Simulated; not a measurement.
# Photoemission of amorphous Ge, part 3 of 3

Aim: make a small model of amorphous Ge and see how disorder spreads its core levels and valence spectrum.

DFT, PBEsol, plane-wave PAW, scalar-relativistic; PAW set soft_1.

So far. Step 5 (Dynamics at 300 K): Beyond half the shortest lattice vector, 4.5 Å, g(r) counts periodic images.

**7. Valence states (continued)**

Valence density in the ac plane at fractional y = 0.914, with atoms of Ge within 0.2 Å of it. It is the smooth field of the valence electrons, not physical close to the nuclei.

Ten steps, logarithmic in the rise over the least value, from '_' (0 e/Å³) to '@' (35 e/Å³), each cell a mean:
```
______________________........____________________
________________________________................__
________________________________..................
________________________________..................
__________________________......________........__
______________________....::::....________......__
____________________..::==**++::..________......__
____........________..::##@@##::..________........
....::==--....______..::++##++::..______..........
..::**%%**::..________..::--::..__________........
..::**@@##::..__________........________________..
....==++==::..____________....____________________
__....::........________........__________________
______............................________________
__________..--++++::........::....________________
__________..++@@@@++....................__________
__________..++%%%%++....__..........::::::..______
__________..::====::....______....--**##++::______
____________..............____....==%%@@**::..____
__________________................--**%%++::..____
__________________..::==++==::......::--::..______
__________________..::##@@##--............________
__________________..::##@@##--..__________________
____________________..--==--....__________________
```
Columns run along a (9.0 Å), rows up along c (9.0 Å). Atoms in or near the plane, at fractional coordinates: Ge at (0.13, 0.57), Ge at (0.49, 0.07), Ge at (0.53, 0.67), Ge at (0.31, 0.33), Ge at (0.76, 0.22).

Recipe: projected DOS times atomic cross section and asymmetry factor (unpolarised light, 60° from the beam), occupied states only, Fermi edge at 20 K, a Lorentzian width of 0.05 eV growing by 0.08 eV per eV of binding energy, and a resolution of 0.35 eV. Curves are cut 10 eV under the photon energy, above any shell that the free atom's threshold puts out of reach, or at the lower edge of the window: 11.2 eV at 21.2 eV, 26.8 eV at 100 eV, 26.8 eV at 1486.7 eV, 26.8 eV at 2984.3 eV and 26.8 eV at 9251.7 eV. Matrix elements of the solid and inelastic losses aren't modelled, nor non-dipole terms, which matter above 3 keV.

How the area divides among the shells (%):

| shell | 21.2 eV | 100 eV | 1486.7 eV | 2984.3 eV | 9251.7 eV |
| --- | --- | --- | --- | --- | --- |
| Ge 4s | 0.2 | 1.1 | 6.0 | 16.3 | 55.6 |
| Ge 4p | 99.8 | 0.5 | 4.4 | 8.1 | 11.7 |
| Ge 3d | 0.0 | 98.4 | 89.5 | 75.6 | 32.7 |

Cross sections used, in Mb an electron:

| shell | 21.2 eV | 100 eV | 1486.7 eV | 2984.3 eV | 9251.7 eV |
| --- | --- | --- | --- | --- | --- |
| Ge 4s | 0.0022 | 0.047 | 7.4e-4 | 1.9e-4 | 1.6e-5 |
| Ge 4p | 0.73 | 0.016 | 3.6e-4 | 6.3e-5 | 2.3e-6 |
| Ge 3d | - | 0.77 | 0.0019 | 1.6e-4 | 1.7e-6 |

The largest force component on a free atom is 0.039 eV/Å, a little over the usual target of 0.03 eV/Å. At the Fermi level the DOS is 7.86 states/eV a cell, and on the broadened curves Ge 4p holds 82 % of the total there.

**8. Z+1 stand-in on atom 1**

System of this step: Ge29As. The cell holds 30 atoms: 1 As and 29 Ge. Cell: a = 8.978 Å, b = 8.978 Å, c = 8.978 Å, α = 90.0°, β = 90.0°, γ = 90.0°.

An atom with a screened core hole acts much like the next element, so total energies with that element on different sites give core-level shifts.

File input.yaml:

```yaml
crystal:
  lattice:
    - [8.9779155195, 0.0, 0.0]
    - [0.0, 8.9779155195, 0.0]
    - [0.0, 0.0, 8.9779155195]
  atoms:
    - { symbol: As, position: [0.1002076324, 0.657064202, 0.7220997011] }
    - { symbol: Ge, position: [0.1317983043, 0.8930587141, 0.5657434544] }
    - { symbol: Ge, position: [-0.0922674851, 0.1548994086, 0.1370366511] }
    - { symbol: Ge, position: [0.4906469228, 0.9138135497, 0.0748727554] }
    - { symbol: Ge, position: [0.4190196623, 0.6399057472, 0.3273998316] }
    - { symbol: Ge, position: [0.5160832367, 1.3029930021, 0.6770868866] }
    - { symbol: Ge, position: [0.6780131233, 0.6366621751, 0.2107307042] }
    - { symbol: Ge, position: [0.5310226468, 0.936141875, 0.6714631496] }
[... 18 atom lines left out ...]
    - { symbol: Ge, position: [0.8802440287, 1.0248353872, 0.6300131678] }
    - { symbol: Ge, position: [1.2928112464, 1.0847620259, 0.6938756185] }
    - { symbol: Ge, position: [0.7611831418, 0.9095881086, 0.2168488635] }
    - { symbol: Ge, position: [0.3218125823, 0.498136915, -0.2050539519] }
kpoints:
  mp_grid: { grid: [2, 2, 2] }
scf:
  occupations: { method: fermi_dirac, width: 0.03 }
  n_extra_bands: 25
hamiltonian:
  xc: pbesol
  pseudopotentials: { kind: paw, paw: { folder: soft_1 }, xc_functional: pbe }
output:
  forces: true
  stress: true
```

On the command line:

```bash
> dft run input.yaml --threads 8 --pin off --max-ram 23552MiB --backend cpu --events-out ev --progress --plain --runs-dir out
```

It took 17 s on 8 threads of Arm Neoverse V1, shared host; peak memory 5.8 GiB; 2.2 min of CPU time.

Numbers from this step:

| Property | Result |
| --- | --- |
| free energy | -128154.9156 eV |
| energy at zero smearing | -128154.8990 eV |
| smearing term TS | 0.03324 eV |
| Fermi energy | 7.517 eV |
| pressure | -0.7218 GPa |

The largest force, 0.27 eV/Å, shows that the atoms would still move at this level, mesh and basis.

**9. Z+1 stand-in on atom 2**

System of this step: Ge29As. The cell holds 30 atoms: 29 Ge and 1 As. Its edges and angles: a = 8.978 Å, b = 8.978 Å, c = 8.978 Å, α = 90.0°, β = 90.0°, γ = 90.0°.

The same swap on atom 2.

input.yaml: that of step 8 with these lines changed.

```diff
@@ -6,4 +6,4 @@
   atoms:
-    - { symbol: As, position: [0.1002076324, 0.657064202, 0.7220997011] }
-    - { symbol: Ge, position: [0.1317983043, 0.8930587141, 0.5657434544] }
+    - { symbol: Ge, position: [0.1002076324, 0.657064202, 0.7220997011] }
+    - { symbol: As, position: [0.1317983043, 0.8930587141, 0.5657434544] }
     - { symbol: Ge, position: [-0.0922674851, 0.1548994086, 0.1370366511] }
```

Wall time 17 s (8 threads); peak memory 5.8 GiB; 2.2 min of CPU time.

This step gave:

```
free energy             : -128154.8513 eV
energy at zero smearing : -128154.8353 eV
smearing term TS        : 0.03214 eV
Fermi energy            : 7.539 eV
pressure                : -0.7615 GPa
```

The run ends at a pressure of -0.76 GPa, with forces up to 0.20 eV/Å.

**10. Z+1 stand-in on atom 3**

System of this step: Ge29As. The cell holds 30 atoms: 29 Ge and 1 As. Its edges and angles: a = 8.978 Å, b = 8.978 Å, c = 8.978 Å, α = 90.0°, β = 90.0°, γ = 90.0°.

The same swap on atom 3.

input.yaml: that of step 9 with these lines changed.

```diff
@@ -7,4 +7,4 @@
     - { symbol: Ge, position: [0.1002076324, 0.657064202, 0.7220997011] }
-    - { symbol: As, position: [0.1317983043, 0.8930587141, 0.5657434544] }
-    - { symbol: Ge, position: [-0.0922674851, 0.1548994086, 0.1370366511] }
+    - { symbol: Ge, position: [0.1317983043, 0.8930587141, 0.5657434544] }
+    - { symbol: As, position: [-0.0922674851, 0.1548994086, 0.1370366511] }
     - { symbol: Ge, position: [0.4906469228, 0.9138135497, 0.0748727554] }
```

Wall time 15 s (8 threads); peak memory 5.8 GiB.

Numbers from this step:

* free energy: -128154.8126 eV
* energy at zero smearing: -128154.7987 eV
* smearing term TS: 0.02783 eV
* Fermi energy: 7.521 eV
* pressure: -0.7646 GPa

The run ends at a pressure of -0.76 GPa, with forces up to 0.19 eV/Å.

**11. Z+1 stand-in on atom 4**

System of this step: Ge29As. The cell holds 30 atoms: 29 Ge and 1 As. Its edges and angles: a = 8.978 Å, b = 8.978 Å, c = 8.978 Å, α = 90.0°, β = 90.0°, γ = 90.0°.

The same swap on atom 4.

input.yaml: that of step 10 with these lines changed.

```diff
@@ -8,4 +8,4 @@
     - { symbol: Ge, position: [0.1317983043, 0.8930587141, 0.5657434544] }
-    - { symbol: As, position: [-0.0922674851, 0.1548994086, 0.1370366511] }
-    - { symbol: Ge, position: [0.4906469228, 0.9138135497, 0.0748727554] }
+    - { symbol: Ge, position: [-0.0922674851, 0.1548994086, 0.1370366511] }
+    - { symbol: As, position: [0.4906469228, 0.9138135497, 0.0748727554] }
     - { symbol: Ge, position: [0.4190196623, 0.6399057472, 0.3273998316] }
```

Elapsed: 16 s, on 8 threads; peak memory 5.8 GiB; 2.1 min of CPU time.

Numbers from this step:

| Item | Value |
| --- | --- |
| free energy | -128154.8987 eV |
| energy at zero smearing | -128154.8846 eV |
| smearing term TS | 0.02822 eV |
| Fermi energy | 7.525 eV |
| pressure | -0.8701 GPa |

The run ends at a pressure of -0.87 GPa, with forces up to 0.42 eV/Å.

**12. Z+1 stand-in on atom 5**

System of this step: Ge29As. The cell holds 30 atoms: 29 Ge and 1 As. Its edges and angles: a = 8.978 Å, b = 8.978 Å, c = 8.978 Å, α = 90.0°, β = 90.0°, γ = 90.0°.

The same swap on atom 5.

input.yaml: that of step 11 with these lines changed.

```diff
@@ -9,4 +9,4 @@
     - { symbol: Ge, position: [-0.0922674851, 0.1548994086, 0.1370366511] }
-    - { symbol: As, position: [0.4906469228, 0.9138135497, 0.0748727554] }
-    - { symbol: Ge, position: [0.4190196623, 0.6399057472, 0.3273998316] }
+    - { symbol: Ge, position: [0.4906469228, 0.9138135497, 0.0748727554] }
+    - { symbol: As, position: [0.4190196623, 0.6399057472, 0.3273998316] }
     - { symbol: Ge, position: [0.5160832367, 1.3029930021, 0.6770868866] }
```

Run time: 15 s. Hardware: 8 threads; peak memory 5.8 GiB; 2 min of CPU time.

This step gave:

| Item | Value |
| --- | --- |
| free energy | -128154.8788 eV |
| energy at zero smearing | -128154.8665 eV |
| smearing term TS | 0.02467 eV |
| Fermi energy | 7.532 eV |
| pressure | -0.7404 GPa |

The run ends at a pressure of -0.74 GPa, with forces up to 0.38 eV/Å.

**13. Z+1 stand-in on atom 6**

System of this step: Ge29As. The cell holds 30 atoms: 29 Ge and 1 As. Cell: a = 8.978 Å, b = 8.978 Å, c = 8.978 Å, α = 90.0°, β = 90.0°, γ = 90.0°.

The same swap on atom 6.

input.yaml: that of step 12 with these lines changed.

```diff
@@ -10,4 +10,4 @@
     - { symbol: Ge, position: [0.4906469228, 0.9138135497, 0.0748727554] }
-    - { symbol: As, position: [0.4190196623, 0.6399057472, 0.3273998316] }
-    - { symbol: Ge, position: [0.5160832367, 1.3029930021, 0.6770868866] }
+    - { symbol: Ge, position: [0.4190196623, 0.6399057472, 0.3273998316] }
+    - { symbol: As, position: [0.5160832367, 1.3029930021, 0.6770868866] }
     - { symbol: Ge, position: [0.6780131233, 0.6366621751, 0.2107307042] }
```

Run time: 16 s. Hardware: 8 threads; peak memory 5.8 GiB; 2 min of CPU time.

Numbers from this step:

```yaml
free_energy: -128154.8450 eV
energy_at_zero_smearing: -128154.8319 eV
smearing_term_ts: 0.02620 eV
fermi_energy: 7.485 eV
pressure: -0.8744 GPa
```

The run ends at a pressure of -0.87 GPa, with forces up to 0.21 eV/Å.

**14. Shifts from the Z+1 runs**

An atom with a screened core hole acts like the next element, so the difference of two such total energies is the shift between the two sites; positive is more bound. Shifts count from the last listed atom of each element.

| atom | region | replaced by | shell meant | free energy (eV) | shift (eV) |
| --- | --- | --- | --- | --- | --- |
| Ge1 | - | As | 3d | -128154.916 | -0.07 |
| Ge2 | - | As | 3d | -128154.851 | -0.01 |
| Ge3 | - | As | 3d | -128154.813 | +0.03 |
| Ge4 | - | As | 3d | -128154.899 | -0.05 |
| Ge5 | - | As | 3d | -128154.879 | -0.03 |
| Ge6 | - | As | 3d | -128154.845 | +0.00 |

The stand-in's nearest image is 9.0 Å away. The method gives no absolute levels and the same shift for every shell of an atom.

**15. Summary of results**

```
strongest listed peak within 13 eV of the zero, at 1486.7 eV : 1.8 eV binding, mostly Ge 4p
strongest listed peak within 13 eV of the zero, at 21.2 eV   : 1.8 eV binding, mostly Ge 4p
spread of the Ge level over the listed sites                 : 0.10 eV
```

**Reading.** Over the listed sites the core levels spread as follows: Ge 0.10 eV. At 21.2 eV the valence spectrum has its highest listed peaks within 10.8 eV at 0.9 eV (Ge 4p), 1.8 eV (Ge 4p) and 2.5 eV (Ge 4p). At 1486.7 eV the valence spectrum has its highest listed peaks within 13 eV at 0.8 eV (Ge 4p), 1.8 eV (Ge 4p), 2.5 eV (Ge 4p), 6.0 eV (Ge 4s) and 8.8 eV (Ge 4s), and the deeper Ge 3d line at 24.5 eV is higher still (without the spin–orbit splitting that a measurement shows). The shell named is the one with most of the intensity, cross sections included, not always the one with most states there. In the main run, from 1486.7 eV towards hard X-rays the Ge 4s share grows by 50 points, as its cross section falls more slowly with photon energy than those of the shells it gains on. Semilocal functionals put filled localised shells such as Ge 3d too near the top of the filled states. The dynamics last under a picosecond in a cell of a few dozen atoms, so the model holds more coordination defects than a real glass, and only a few sites got holes. The model has no clear gap, though such a glass is an insulator or semiconductor: dangling, strained and miscoordinated bonds left by the fast quench fill it, and the semilocal gap is too small to begin with.

[Logs are printed without paths, hosts, clocks, repeated set-up lines and the standing remarks that a program may print on its own settings, such as how far it seeks lower states.]

[Hosts, paths, dates, database ids (printed as entryN), source tags and the programs' standing remarks are cut or masked in the printed files.]

[Maps of the electrostatic potential energy from the program leave out the sawtooth potential of an applied field or a dipole correction, so their vacuum need not be flat; work functions include it.]
